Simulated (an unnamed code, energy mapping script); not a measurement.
# From total energies to J, by hand: MnSb in the zinc-blende structure

Given the energies of a few magnetic orders of MnSb in the zinc-blende structure, solve for the couplings by hand and predict the energy of an order left out.

Method: LDA with U = 2.8 eV on Mn d, ortho-atomic projectors, trigonal shear strain +0 %; plane waves, U on orthogonalised atomic orbitals unless named otherwise, collinear spin, no spin–orbit coupling, in the unnamed code.

## (1) Set-up

It takes space group F-43m (No. 216, cubic). The conventional cell has a = 6.425 Å, b = 6.425 Å, c = 6.425 Å, α = 90.00°, β = 90.00°, γ = 90.00°. Nearest to Mn lie 4 Sb at 2.78 Å. Nearest to Sb lie 4 Mn at 2.78 Å. zincblende prototype, lattice guessed from radii. Farther neighbours are not listed.

This cell was built for the study (zincblende prototype, lattice guessed from radii), not taken from an experiment; the compound need not form in this structure.

The parent cell was relaxed beforehand in the unnamed code under PBE with U = 4.6 eV on Mn d, ortho-atomic projectors, from parallel moments.

## (2) Two of the runs

The parallel order and one order with opposed moments, in one cell and on one mesh:

The input, input.yaml:

```yaml
crystal:
  lattice:
    - [0.0, -3.212663102, -3.212663102]
    - [-3.212663102, 0.0, -3.212663102]
    - [3.212663102, 3.212663102, -6.425326204]
  atoms:
    - { symbol: Mn, position: [0.5, 0.5, 0.5], spin: 3.5 }
    - { symbol: Mn, position: [0.0, 0.0, 0.0], spin: 3.5 }
    - { symbol: Sb, position: [0.125, 0.125, 0.625] }
    - { symbol: Sb, position: [0.625, 0.625, 0.125] }
magnetization:
  spin_polarized: true
kpoints:
  mp_grid: { grid: [10, 10, 10] }
hamiltonian:
  xc: lda
  hubbard:
    sites:
      - { species: Mn, l: d, u_eff: 2.8 }
      - { site: 0, l: d, u_eff: 2.8, starting_ns: [{ spin: up, occupation_matrix: mn1_major }, { spin: down, occupation_matrix: mn1_minor }] }
      - { site: 1, l: d, u_eff: 2.8, starting_ns: [{ spin: up, occupation_matrix: mn1_major }, { spin: down, occupation_matrix: mn1_minor }] }
    projectors: ortho-atomic
    occupation_matrices:
      mn1_major:
        matrix:
          - [0.993, 0.0, 0.0, 0.0, 0.0]
          - [0.0, 0.977, 0.0, 0.0, 0.0]
          - [0.0, 0.0, 0.977, 0.0, 0.0]
          - [0.0, 0.0, 0.0, 0.993, 0.0]
          - [0.0, 0.0, 0.0, 0.0, 0.977]
      mn1_minor:
        matrix:
          - [0.036, 0.0, 0.0, 0.0, 0.0]
          - [0.0, 0.125, 0.0, 0.0, 0.0]
          - [0.0, 0.0, 0.125, 0.0, 0.0]
          - [0.0, 0.0, 0.0, 0.036, 0.0]
          - [0.0, 0.0, 0.0, 0.0, 0.125]
scf:
  occupations: { method: fermi_dirac, width: 0.08 }
output:
  eigenvalues: true
  write_density: true
  write_potential: true
  elf: true
  volumetric_format: npy
```

On the command line:

```bash
$ dft run input.yaml --threads 4 --pin off --max-ram 8192MiB --backend cpu --events-out ev --progress --plain --runs-dir out
```

Numbers of over 12 decimals in the logs are rounded to 6 here.

Log:

```text
Engine: dft, aarch64-unknown-linux-gnu
Pseudopotentials: kind: paw
Pseudopotential: Mn, paw, valence charge 15, recommended cutoff 420 eV (normal), Mn.paw
Pseudopotential: Sb, paw, valence charge 15, recommended cutoff 420 eV (normal), Sb.paw
Functional definition: SPW92
  exchange = slater_x
  correlation = pw_c
Crystal: 4 atoms, lattice volume = 132.634 Å³
Basis set: ecut = 420 eV, 2599 PW (Γ)
[...]
k-point 0 ↑: bands = [... 26 lower, 1.4354, 1.4885, 1.4885, 1.7856, 2.2671, 6.5173, 6.5173, 7.6038, ... 7 higher]
  k-point 1 ↑: bands = [... 26 lower, 1.4349, 1.4850, 1.4850, 1.6559, 2.4712, 6.5379, 6.5379, 7.2079, ... 7 higher]
  k-point 2 ↑: bands = [... 26 lower, 1.4337, 1.4709, 1.4755, 1.4755, 2.8750, 6.5649, 6.5985, 6.5985, ... 7 higher]
  k-point 115 ↓: bands = [... 26 lower, 7.1105, 7.1105, 7.5621, 7.5621, 7.6740, 7.6740, 8.0303, 8.0303, ... 7 higher]
Occupation matrices written to <dir>
[key lines of the parts left out:]
SCF converged after 14 iterations
Magnetization: 8.0024 μB (34.0012 up, 25.9988 down)
Free energy (F): -20348.635426 eV
Fermi energy:    5.649369 eV
```

Wall time 60 s (4 threads of Arm Neoverse V1, shared host); peak memory 1.2 GiB; 3.7 min of CPU time.

Edit input.yaml of step 2 so:

```diff
@@ -7,3 +7,3 @@
     - { symbol: Mn, position: [0.5, 0.5, 0.5], spin: 3.5 }
-    - { symbol: Mn, position: [0.0, 0.0, 0.0], spin: 3.5 }
+    - { symbol: Mn, position: [0.0, 0.0, 0.0], spin: -3.5 }
     - { symbol: Sb, position: [0.125, 0.125, 0.625] }
@@ -20,3 +20,3 @@
       - { site: 0, l: d, u_eff: 2.8, starting_ns: [{ spin: up, occupation_matrix: mn1_major }, { spin: down, occupation_matrix: mn1_minor }] }
-      - { site: 1, l: d, u_eff: 2.8, starting_ns: [{ spin: up, occupation_matrix: mn1_major }, { spin: down, occupation_matrix: mn1_minor }] }
+      - { site: 1, l: d, u_eff: 2.8, starting_ns: [{ spin: up, occupation_matrix: mn1_minor }, { spin: down, occupation_matrix: mn1_major }] }
     projectors: ortho-atomic
```

Log:

```text
[...]
Crystal: 4 atoms, lattice volume = 132.634 Å³
Basis set: ecut = 420 eV, 2599 PW (Γ)
Bands: 41, of which v1, the nominal top of the filled ones, is band 30 counted from 1 (29 counted from 0)
Symmetry: 6 space group operations
[...]
k-points: 116 of 1000 (time reversal used)
[...]
Starting moments: Σ|m| = 7 μB on 2 of 4 sites
[...]
k-point 0 ↑: bands = [... 26 lower, 5.1869, 5.1869, 5.9689, 6.7457, 6.7457, 7.8558, 7.8558, 8.3769, ... 7 higher]
  k-point 1 ↑: bands = [... 26 lower, 5.1853, 5.1853, 5.8793, 6.7493, 6.7493, 7.8586, 7.8586, 8.2848, ... 7 higher]
  k-point 2 ↑: bands = [... 26 lower, 5.1811, 5.1811, 5.6309, 6.7586, 6.7586, 7.8660, 7.8660, 8.1509, ... 7 higher]
  k-point 115 ↓: bands = [... 26 lower, 3.0356, 4.0544, 4.3639, 5.1998, 5.3032, 7.2381, 7.5487, 7.7964, ... 7 higher]
Occupation matrices written to <dir>
[key lines of the parts left out:]
SCF converged after 15 iterations
Magnetization: 0.0000 μB (30.0000 up, 30.0000 down)
Free energy (F): -20348.338573 eV
Fermi energy:    5.616481 eV
```

Wall time 34 s (4 threads); peak memory 1.1 GiB; 2.2 min of CPU time.

At zero occupation width the energies are -20348.61704 and -20348.29820 eV for 2 Mn atoms, so ΔE = 1000 × (-20348.29820 − (-20348.61704)) / 2 = 159.42 meV a magnetic atom.

## (3) The orders used, and who is opposed

Each order is measured in this way from the parallel run of its own cell. n counts, for a mean magnetic atom, the neighbours of each shell whose moment is opposed.

| order | ΔE (meV) | n at 4.54 Å (of 12) | n at 6.42 Å (of 6) |
| --- | --- | --- | --- |
| compensated +− in cell A | 159.42 | 6 | 6 |
| compensated +− in cell B | 206.63 | 8 | 0 |
| uncompensated ++− in cell C | ? | 6.67 | 2.67 |

Wanted: the couplings, and ΔE of the order “uncompensated ++− in cell C”.

## (4) The equations

With E = −Σ J e·e over ordered pairs of unit vectors, an atom's energy is −Σ J (z − 2n), since each opposed neighbour turns +1 into −1. Against the parallel order, ΔE = 2 Σ n J:

- 12 J₁ + 12 J₂ = 159.42
- 16 J₁ = 206.63

Cramer's rule: the determinant of the left side is D = -192; with the column of each J replaced by the energies it is D₁ = -2480 and D₂ = -71.16. So J₁ = 12.9 meV and J₂ = 0.371 meV.

## (5) The order left out

ΔE = 13.34 × (12.9) + 5.34 × (0.371) = 174.26 meV.

## (6) Mean-field temperature

In the lowest order (parallel) a spin feels the field h = 2 J₀ m with J₀ = Σ J (z − 2n) = (12.9) × (12) + (0.371) × (6) = 157.2 meV. For classical unit spins m ≈ h/3k_BT near the transition, so k_BT = 2 J₀/3 and T = 2 × 157.2 / (3 × 0.08617) = 1216 K.

## (7) Outcome

```
J₁, Mn–Mn at 4.54 Å                 : 12.9 meV
J₂, Mn–Mn at 6.42 Å                 : 0.371 meV
ΔE predicted for the withheld order : 174 meV
ΔE of the withheld run              : 184 meV
mean-field temperature by hand      : 1216 K
```

The hand solution predicts 174.26 meV and the withheld run gave 183.69 meV, a miss of 9.43 meV on a scale of 207 meV, so these shells carry the energies well. A least-squares fit to all 4 orders gives 13.3 and 0.323 meV. The least-squares couplings give 1246 K in mean field and 946 K by Monte Carlo, which keeps the fluctuations. Every order is gapless on its mesh at this level, so a short model of fixed moments is a rougher picture than for an insulator. This set was picked because its moments stay put and its equations are well conditioned; many sets are less well behaved. Shells left out of the hand model add to these values wherever the orders used reverse them, so each J is partly a sum. A fit with one more shell, at 7.87 Å, gives 13, 0.33 and 0.046 meV and 1247 K in mean field. The cell was built from a prototype and relaxed; a distortion that needs a larger cell, or another structure that the compound may prefer, is not captured.

[Logs and program files are shortened in this print: banners, set-up blocks, solver, clock and traceback lines can be left out without a mark of their own.]

[Logs are printed without paths, hosts, clocks, repeated set-up lines and the standing remarks that a program may print on its own settings, such as how far it seeks lower states.]

[Hosts, paths, dates, database ids (printed as entryN), source tags and the programs' standing remarks are cut or masked in the printed files.]

[Where a cell is said to come from a database of computed structures, the database is the Materials Project.]
